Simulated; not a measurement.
# 2H-TaSSe bilayer (2H stacking) in a perpendicular field, part 2 of 3

Wanted: the out-of-plane response of the 2H-TaSSe bilayer (2H stacking). A positive field points along +c.

Plane-wave DFT, LDA, built-in PAW (the session's first sound run).

So far. Step 2 (Relaxing the slab): The lattice constant a goes from 3.405 to 3.332 Å.

**3. Single point, field 0, start network**

A sawtooth potential applies the field, turning back in the middle of the vacuum. With the dipole correction the typed value is the field outside the slab. The induced dipole is small, so the SCF threshold is tight.

The cell differs from the one that the last finished run ended in (c 51.599 → 27.362 Å).

Contents of input.yaml:

```yaml
crystal:
  lattice:
    - [3.3321781651, 0.0, 0.0]
    - [-1.6660890826, 2.8857509409, 0.0]
    - [0.0, 0.0, 27.3617183038]
  atoms:
    - { symbol: Se, position: [0.3333333333, 0.6666666667, 0.3289267107] }
    - { symbol: Ta, position: [0.0, 0.0, 0.391433039] }
    - { symbol: S, position: [0.3333333333, 0.6666666667, 0.4461231343] }
    - { symbol: Se, position: [0.0, 0.0, 0.5539373967] }
    - { symbol: Ta, position: [0.3333333333, 0.6666666667, 0.6163475984] }
    - { symbol: S, position: [0.0, 0.0, 0.6710732893] }
kpoints:
  mp_grid: { grid: [18, 18, 1] }
  band_path:
    path: [[0, 0, 0], [0.5, 0, 0], [0.33333333, 0.33333333, 0], [0, 0, 0]]
    npoints: 16
hamiltonian:
  xc: lda
scf:
  occupations: { method: fermi_dirac, width: 0.02585 }
  convergence: { dr2_threshold: 1.0e-10 }
efield:
  axis: 3
  dipole_correction: true
  ramp_position: 0.97
  ramp_width: 0.06
  amplitude: 0
output:
  dos: { projected: true, e_range: [-6, 5] }
  bader: true
  write_potential: true
  write_density: true
  volumetric_format: npy
  elf: true
```

Run with:

```sh
$ dft run input.yaml --threads 4 --pin off --max-ram 6144MiB --backend cpu --events-out ev --progress --plain --runs-dir out
```

Numbers of over 12 decimals in the logs are rounded to 6 here.

What it wrote:

```text
[...]
Crystal: 6 atoms, lattice volume = 263.106 Å³
Basis set: ecut = 420 eV, 5215 PW (Γ)
Bands: 42, of which v1, the nominal top of the filled ones, is band 35 counted from 1 (34 counted from 0)
Symmetry: 6 space group operations
[...]
k-points: 37 of 324 (time reversal used)
[...]
SCF iter   1: F=—  HF=-31876.693441 eV  |F-HF|=—  |Δ(HF+E_count)|=         —  Δρ=1.03e-2  dr2=9.51e0  ethr=1.77e-3  p=-0.062 e·Å  D=-4.27e-2 V/Å  ΔV_dip=1.17 eV  dr2_dipole=4.53e0  V_vac-E_F(+/−)=6.06/4.89 eV  ⟨swp⟩=8.0  Hψ=6468  notcnv=0  defer=4
efield: sawtooth ramp at fractional position 0.9700 (set: `efield.ramp_position`, or a place that a band, a saddle search or an elastic batch's reference lends), width 0.0600; the density the first Hamiltonian is built on has a dipole p = -0.062 e·Å; the dipole correction subtracts the counter field D = -4.27e-2 V/Å, which shifts the + side's vacuum level by +1.17 eV against the − side's; the planar-averaged density in the ramp window peaks in size at 1.6e-5 e/Å³
[...]
SCF iter   2: F=—  HF=-31876.571897 eV  |F-HF|=—  |Δ(HF+E_count)|=   1.22e-1  Δρ=4.51e-3  dr2=9.86e-1  ethr=1.77e-3  p=0.019 e·Å  D=1.29e-2 V/Å  ΔV_dip=-0.35 eV  dr2_dipole=4.58e-1  V_vac-E_F(+/−)=5.94/6.30 eV  ⟨swp⟩=2.5  Hψ=2165  notcnv=0  defer=48
[...]
SCF iter  11: F=-31876.538528 eV  HF=-31876.538528 eV  |F-HF|=2.91e-10  |Δ(HF+E_count)|=   1.04e-9  Δρ=1.83e-7  dr2=5.79e-11  ethr=1.00e-12  p=-0.009 e·Å  D=-6.49e-3 V/Å  ΔV_dip=0.18 eV  dr2_dipole=1.00e-12  V_vac-E_F(+/−)=5.96/5.78 eV  ⟨swp⟩=11.8  Hψ=5146  notcnv=0
SCF 1 converged in 11 iterations: F = -31876.538528 eV  dr2 = 5.79e-11
[...]
NSCF: frozen V_eff on 49 k-points
efield: sawtooth ramp at fractional position 0.9700 (kept from the solve that this one continues, or follows in the run), width 0.0600; the density the first Hamiltonian is built on has a dipole p = -0.009 e·Å; the dipole correction subtracts the counter field D = -6.49e-3 V/Å, which shifts the + side's vacuum level by +0.18 eV against the − side's; the planar-averaged density in the ramp window peaks in size at 4.9e-6 e/Å³
[...]
SCF converged after 11 iterations
Free energy (F): -31876.538528 eV
[...]
Internal energy: -31876.527558 eV  (E = F + TS)
E sigma→0 (E₀):  -31876.533043 eV
Entropy (-TS):   -0.010969 eV (-1.828 meV/atom)
Fermi energy:    1.645480 eV
Dipole field:    D = -0.006492 V/Å  (p = -0.009439 e·Å, saw-weighted, corrected)
Work function:   Φ+ = 5.9570 eV   Φ− = 5.7793 eV
Levels:          The Fermi level and band energies are counted from a zero that moves with the ramp; work functions are not
[...]
--- Band table (eV; the first three rows and the last of 37) ---
  k-point 0: bands = [... 31 lower, 0.8114, 0.8615, 0.8615, 2.3839, 2.9667, 5.0288, 5.0288, 5.0458, ... 3 higher]
  k-point 1: bands = [... 31 lower, 0.7975, 0.8074, 0.8904, 2.3662, 2.8661, 4.9549, 4.9863, 5.0448, ... 3 higher]
  k-point 2: bands = [... 31 lower, 0.6414, 0.6713, 0.9303, 2.2884, 2.5802, 4.6731, 4.7811, 4.9459, ... 3 higher]
  k-point 36: bands = [... 31 lower, -1.1164, -0.0706, -0.0439, 2.2278, 2.3617, 4.0038, 4.0094, 5.2205, ... 3 higher]
--- Bader charges: 6 sites ---
  site symbol  charge [e]  shift [e]
     0     Se     -0.6863     0.0026
     1     Ta      1.5330     0.0055
     2      S     -0.8622     0.0029
     3     Se     -0.6712     0.0026
     4     Ta      1.5384     0.0055
     5      S     -0.8516     0.0029
  estimated error of the sums over rays = 7.6e-4 e
```

Run time: 28 s. Hardware: 4 threads of Intel Xeon Platinum 8488C (Sapphire Rapids), shared host; peak memory 0.91 GiB.

Reading the cycles: dr2 is the Hartree energy of the density residual (eV), the measure of convergence; HF is the Harris–Foulkes estimate of the energy, which meets the free energy F at convergence.

This step gave:

```yaml
energy_at_zero_smearing: -31876.5330 eV
work_function_upper_face: 5.957 eV
work_function_lower_face: 5.779 eV
dipole_along_the_normal: -0.009439 e·Å
step_between_the_vacuum_levels: 0.1776 eV
```

Running mean over a fixed 2.7 Å (it still follows the layers) of the planar mean; the ramp of the sawtooth is left out. The electron's electrostatic potential energy less the Fermi level by z:

```
z (Å)  electron's electrostatic potential energy less the Fermi level (eV)
    4                                                                 5.78
    5                                                                 5.78
    6                                                                 5.73
    7                                                                 4.82
    8                                                                 1.36
    9                                                                -3.07
   10                                                                -8.38
   11                                                                -9.42
   12                                                                -6.21
   13                                                               -0.607
   14                                                                0.695
   15                                                                -2.22
   16                                                                -8.05
   17                                                                -9.32
   18                                                                -7.26
   19                                                               -0.681
   20                                                                 4.03
   21                                                                 5.86
   22                                                                 5.95
   23                                                                 5.96
   24                                                                 5.96
```

The density of states has structure finer than the step of the table below, so its rows give means over 0.2 eV, whole bins alone (the curve runs from -6 to 1.99 eV). Peaks (eV: height): -3.96: 11.1, -3.57: 15.3, -2.88: 12.4, -1.67: 9.71, -1.51: 9.88, -1.15: 8.58, -0.07: 8.22.

The density of states by energy, zero at the Fermi level; means over each step:

```
energy (eV)  density of states (states/eV a cell)
       -5.8                                  1.73
       -5.6                                  2.64
       -5.4                                  3.40
       -5.2                                  5.66
       -5.0                                  3.30
       -4.8                                  4.45
       -4.6                                  4.97
       -4.4                                  4.35
       -4.2                                  1.94
       -4.0                                  6.33
       -3.8                                  4.09
       -3.6                                  6.78
       -3.4                                  2.33
       -3.2                                  3.72
       -3.0                                  5.29
       -2.8                                  8.56
       -2.6                                  5.15
       -2.4                                  5.48
       -2.2                                  2.39
       -2.0                                  1.59
       -1.8                                  3.17
       -1.6                                  7.84
       -1.4                                  7.42
       -1.2                                  7.40
       -1.0                                  5.35
       -0.8                                  2.66
       -0.6                                 0.656
       -0.4                                  1.75
       -0.2                                  4.80
        0.0                                  5.70
        0.2                                  3.12
        0.4                                  2.14
        0.6                                  1.51
        0.8                                 0.463
        1.0                                 0.250
        1.2                                 0.212
        1.4                               0.00685
        1.6                                     0
```

Projected DOS per atom over height of the atomic layer and energy from the Fermi level. Layers: Se Ta S Se Ta S from below.

Ten even steps from '0' (0.00 states/eV) to '9' (1.91 states/eV), each cell a mean:
```
000000
000000
000000
010010
040040
192192
041041
211201
943833
935945
413412
212223
345345
457448
223213
434446
445336
324312
333444
245344
123222
111111
```
Columns: height of the atomic layer (Å) from 9 to 18.4 (not evenly spaced); rows upwards: energy from the Fermi level (eV) from -5.96 to 1.96.

The electronic bands at the labelled points (eV, zero at the Fermi level):

```
  point  band 31  band 32  band 33  band 34  band 35  band 36  band 37  band 38
      Γ    -0.83    -0.83    -0.78    -0.78     0.74     1.32     3.38     3.38
halfway    -1.45    -1.24    -1.20    -1.02    -0.12     0.01     2.69     3.06
      M    -1.65    -1.52    -0.93    -0.79    -0.41    -0.24     3.57     3.60
halfway    -2.43    -2.23    -1.69    -1.48     0.12     0.29     3.10     3.13
      K    -2.82    -2.76    -1.72    -1.69     0.58     0.72     2.36     2.36
halfway    -1.75    -1.71    -1.03    -0.91    -0.08    -0.01     2.37     2.80
      Γ    -0.83    -0.83    -0.78    -0.78     0.74     1.32     3.38     3.38
```

Electrostatic potential energy in the ca plane at fractional y = 0.667, with atoms of Se and S and Ta within 0.2 Å of it. With pseudopotentials it is smooth inside the atoms' cores, unlike the true potential.

Ten even steps from '0' (-38 eV) to '9' (7 eV), each cell a mean:
```
99999999999999999876567899999987678888888789
99999999999999999875557899999987678888887789
99999999999999888876678889999998778877788889
99999999999998655788787656899999888632468899
99999999999986455478885101589999986200047999
99999999999985676468883020389999985100026899
99999999999985566478884010489999986100037899
99999999999997444578887323799999987410258899
99999999999999777887778778999998888765678889
```
Columns run along c (16.0 Å, from fractional 0.13 to 0.71 of the cell; values clipped at the 3rd and 97th percentile), rows up along a (3.3 Å). Atoms in or near the plane, at fractional coordinates: Se at (0.33, 0.33), S at (0.45, 0.33), Ta at (0.62, 0.33).

ELF in the ca plane at fractional y = 0.667, with atoms of Se and S and Ta within 0.2 Å of it. It is the smooth field of the valence electrons, not physical close to the nuclei.

Values, 5 rows by 16 columns, each cell a mean:
```
0.00 0.00 0.00 0.01 0.08 0.26 0.22 0.25 0.22 0.15 0.23 0.71 0.63 0.30 0.64 0.74
0.00 0.00 0.00 0.06 0.38 0.59 0.44 0.20 0.53 0.50 0.17 0.61 0.53 0.26 0.49 0.63
0.00 0.00 0.02 0.32 0.81 0.64 0.63 0.33 0.65 0.79 0.25 0.21 0.30 0.59 0.35 0.21
0.00 0.00 0.02 0.38 0.85 0.50 0.59 0.35 0.49 0.73 0.30 0.13 0.30 0.48 0.38 0.13
0.00 0.00 0.01 0.15 0.62 0.73 0.58 0.24 0.71 0.72 0.17 0.47 0.42 0.40 0.39 0.48
```
Columns run along c (16.0 Å, from fractional 0.13 to 0.71 of the cell), rows up along a (3.3 Å). Atoms in or near the plane, at fractional coordinates: Se at (0.33, 0.33), S at (0.45, 0.33), Ta at (0.62, 0.33).

Valence density in the ca plane at fractional y = 0.667, with atoms of Se and S and Ta within 0.2 Å of it. It is the smooth field of the valence electrons, not physical close to the nuclei.

Ten steps, logarithmic in the rise over the least value, from '0' (0 e/Å³) to '9' (27 e/Å³), each cell a mean:
```
00000000000000000001111222111000000122211111
00000000000000000000111222111000001122211111
00000000000000000011111122111110000112111111
00000000000000000123322111222221000011123432
00000000000000000247742111233332000001135554
00000000000000001269963111232232100000145565
00000000000000001258962111232332100001135665
00000000000000000134532111233321000011124543
00000000000000000012221111122210000111112222
```
Columns run along c (16.0 Å, from fractional 0.07 to 0.65 of the cell), rows up along a (3.3 Å). Atoms in or near the plane, at fractional coordinates: Se at (0.33, 0.33), S at (0.45, 0.33), Ta at (0.62, 0.33).

The work function of the upper face is 5.96 eV.

**4. Atoms held, field 0.05 V/Å**

input.yaml, as its differences from that of step 3:

```diff
@@ -27,6 +27,4 @@
   ramp_width: 0.06
-  amplitude: 0
+  amplitude: 0.05
 output:
-  dos: { projected: true, e_range: [-6, 5] }
-  bader: true
   write_potential: true
@@ -34,2 +32 @@
   volumetric_format: npy
-  elf: true
```

What it wrote:

```text
[...]
Crystal: 6 atoms, lattice volume = 263.106 Å³
Basis set: ecut = 420 eV, 5215 PW (Γ)
Bands: 42, of which v1, the nominal top of the filled ones, is band 35 counted from 1 (34 counted from 0)
Symmetry: 6 space group operations
[...]
k-points: 37 of 324 (time reversal used)
[...]
k-point 0: bands = [... 31 lower, 0.8096, 0.8590, 0.8590, 2.3850, 2.9654, 5.0271, 5.0271, 5.0441, ... 3 higher]
  k-point 1: bands = [... 31 lower, 0.7950, 0.8050, 0.8877, 2.3671, 2.8647, 4.9510, 4.9847, 5.0431, ... 3 higher]
  k-point 2: bands = [... 31 lower, 0.6386, 0.6685, 0.9274, 2.2889, 2.5789, 4.6676, 4.7792, 4.9440, ... 3 higher]
  k-point 36: bands = [... 31 lower, -1.1175, -0.0757, -0.0429, 2.2260, 2.3598, 4.0025, 4.0077, 5.2187, ... 3 higher]
[key lines of the parts left out:]
SCF converged after 12 iterations
Free energy (F): -31876.538817 eV
Fermi energy:    1.644157 eV
Dipole field:    D = 0.014447 V/Å  (p = 0.021006 e·Å, saw-weighted, corrected)
```

It took 14 s on 4 threads; peak memory 0.86 GiB.

The dipole is 0.0210 e·Å, 0.0304 e·Å from its value without field.

**5. Single point, field -0.05 V/Å**

input.yaml, as its differences from that of step 4:

```diff
@@ -27,3 +27,3 @@
   ramp_width: 0.06
-  amplitude: 0.05
+  amplitude: -0.05
 output:
```

What it wrote:

```text
[...]
Crystal: 6 atoms, lattice volume = 263.106 Å³
Basis set: ecut = 420 eV, 5215 PW (Γ)
Bands: 42, of which v1, the nominal top of the filled ones, is band 35 counted from 1 (34 counted from 0)
Symmetry: 6 space group operations
[...]
k-points: 37 of 324 (time reversal used)
[...]
k-point 0: bands = [... 31 lower, 0.8130, 0.8638, 0.8638, 2.3826, 2.9679, 5.0302, 5.0302, 5.0474, ... 3 higher]
  k-point 1: bands = [... 31 lower, 0.7999, 0.8096, 0.8931, 2.3650, 2.8673, 4.9584, 4.9879, 5.0464, ... 3 higher]
  k-point 2: bands = [... 31 lower, 0.6440, 0.6739, 0.9331, 2.2877, 2.5815, 4.6781, 4.7830, 4.9476, ... 3 higher]
  k-point 36: bands = [... 31 lower, -1.1155, -0.0657, -0.0451, 2.2294, 2.3635, 4.0049, 4.0110, 5.2221, ... 3 higher]
[key lines of the parts left out:]
SCF converged after 12 iterations
Free energy (F): -31876.539761 eV
Fermi energy:    1.646656 eV
Dipole field:    D = -0.027425 V/Å  (p = -0.039877 e·Å, saw-weighted, corrected)
```

Wall time 15 s (4 threads); peak memory 0.85 GiB.

The dipole is -0.0399 e·Å, -0.0304 e·Å from its value without field.

**6. Single point, field 0.1 V/Å**

input.yaml, as its differences from that of step 5:

```diff
@@ -25,5 +25,5 @@
   dipole_correction: true
-  ramp_position: 0.97
-  ramp_width: 0.06
-  amplitude: -0.05
+  ramp_position: 0.9543
+  ramp_width: 0.0859
+  amplitude: 0.1
 output:
```

What it wrote:

```text
[...]
Crystal: 6 atoms, lattice volume = 263.106 Å³
Basis set: ecut = 420 eV, 5215 PW (Γ)
Bands: 42, of which v1, the nominal top of the filled ones, is band 35 counted from 1 (34 counted from 0)
Symmetry: 6 space group operations
[...]
k-points: 37 of 324 (time reversal used)
[...]
k-point 0: bands = [... 31 lower, 0.8125, 0.8613, 0.8613, 2.3907, 2.9688, 5.0301, 5.0301, 5.0470, ... 3 higher]
  k-point 1: bands = [... 31 lower, 0.7973, 0.8073, 0.8898, 2.3727, 2.8681, 4.9517, 4.9879, 5.0460, ... 3 higher]
  k-point 2: bands = [... 31 lower, 0.6406, 0.6704, 0.9293, 2.2940, 2.5822, 4.6666, 4.7820, 4.9468, ... 3 higher]
  k-point 36: bands = [... 31 lower, -1.1139, -0.0761, -0.0372, 2.2289, 2.3626, 4.0060, 4.0107, 5.2216, ... 3 higher]
[key lines of the parts left out:]
SCF converged after 13 iterations
Free energy (F): -31876.540628 eV
Fermi energy:    1.647555 eV
Dipole field:    D = 0.035386 V/Å  (p = 0.051452 e·Å, saw-weighted, corrected)
```

Run time: 14 s. Hardware: 4 threads; peak memory 0.86 GiB; 55 s of CPU time.

The dipole is 0.0515 e·Å, 0.0609 e·Å from its value without field.

**7. Atoms held, field 0.2 V/Å**

input.yaml, as its differences from that of step 6:

```diff
@@ -27,3 +27,3 @@
   ramp_width: 0.0859
-  amplitude: 0.1
+  amplitude: 0.2
 output:
```

What it wrote:

```text
[...]
Crystal: 6 atoms, lattice volume = 263.106 Å³
Basis set: ecut = 420 eV, 5215 PW (Γ)
Bands: 42, of which v1, the nominal top of the filled ones, is band 35 counted from 1 (34 counted from 0)
Symmetry: 6 space group operations
[...]
k-points: 37 of 324 (time reversal used)
[...]
k-point 0: bands = [... 31 lower, 0.8123, 0.8602, 0.8602, 2.3963, 2.9697, 5.0302, 5.0302, 5.0471, ... 3 higher]
  k-point 1: bands = [... 31 lower, 0.7960, 0.8058, 0.8882, 2.3780, 2.8691, 4.9467, 4.9886, 5.0461, ... 3 higher]
  k-point 2: bands = [... 31 lower, 0.6389, 0.6681, 0.9273, 2.2984, 2.5832, 4.6581, 4.7819, 4.9465, ... 3 higher]
  k-point 36: bands = [... 31 lower, -1.1125, -0.0825, -0.0315, 2.2288, 2.3623, 4.0070, 4.0108, 5.2214, ... 3 higher]
[key lines of the parts left out:]
SCF converged after 13 iterations
Free energy (F): -31876.548818 eV
Fermi energy:    1.648555 eV
Dipole field:    D = 0.077278 V/Å  (p = 0.112363 e·Å, saw-weighted, corrected)
```

The job ended after 18 s (4 threads; peak memory 0.85 GiB).

The dipole is 0.112 e·Å, 0.122 e·Å from its value without field.

**8. Atoms held, field 0.3 V/Å**

input.yaml, as its differences from that of step 7:

```diff
@@ -25,6 +25,8 @@
   dipole_correction: true
-  ramp_position: 0.9543
-  ramp_width: 0.0859
-  amplitude: 0.2
+  ramp_position: 0.9517
+  ramp_width: 0.0911
+  amplitude: 0.3
 output:
+  dos: { projected: true, e_range: [-6, 5] }
+  bader: true
   write_potential: true
@@ -32 +34,2 @@
   volumetric_format: npy
+  elf: true
```

What it wrote:

```text
[...]
Crystal: 6 atoms, lattice volume = 263.106 Å³
Basis set: ecut = 420 eV, 5215 PW (Γ)
Bands: 42, of which v1, the nominal top of the filled ones, is band 35 counted from 1 (34 counted from 0)
Symmetry: 6 space group operations
[...]
k-points: 37 of 324 (time reversal used)
[...]
k-point 36: bands = [... 31 lower, -1.1117, -0.0896, -0.0264, 2.2282, 2.3614, 4.0075, 4.0103, 5.2205, ... 3 higher]
--- Bader charges: 6 sites ---
  site symbol  charge [e]  shift [e]
     0     Se     -0.7005     0.0026
     1     Ta      1.5310     0.0055
     2      S     -0.8616     0.0029
     3     Se     -0.6715     0.0026
     4     Ta      1.5404     0.0055
     5      S     -0.8377     0.0029
  estimated error of the sums over rays = 7.9e-4 e
[key lines of the parts left out:]
SCF converged after 13 iterations
Free energy (F): -31876.563100 eV
Fermi energy:    1.648958 eV
Dipole field:    D = 0.119188 V/Å  (p = 0.173300 e·Å, saw-weighted, corrected)
```

Run time: 28 s. Hardware: 4 threads; peak memory 0.88 GiB.

The dipole is 0.173 e·Å, 0.183 e·Å from its value without field.

(Part 2 of 3 ends here.)

[Logs are printed without paths, hosts, clocks, repeated set-up lines and the standing remarks that a program may print on its own settings, such as how far it seeks lower states.]

[Hosts, paths, dates, database ids (printed as entryN), source tags and the programs' standing remarks are cut or masked in the printed files.]

[Maps of the electrostatic potential energy from the program leave out the sawtooth potential of an applied field or a dipole correction, so their vacuum need not be flat; planar profiles and work functions include it.]

[The density of states shown here was stored with 400 of the rows of the run's finer table, so its peaks can read low, often by over a quarter, or be missed, and its means over a window can be off by a tenth or more.]
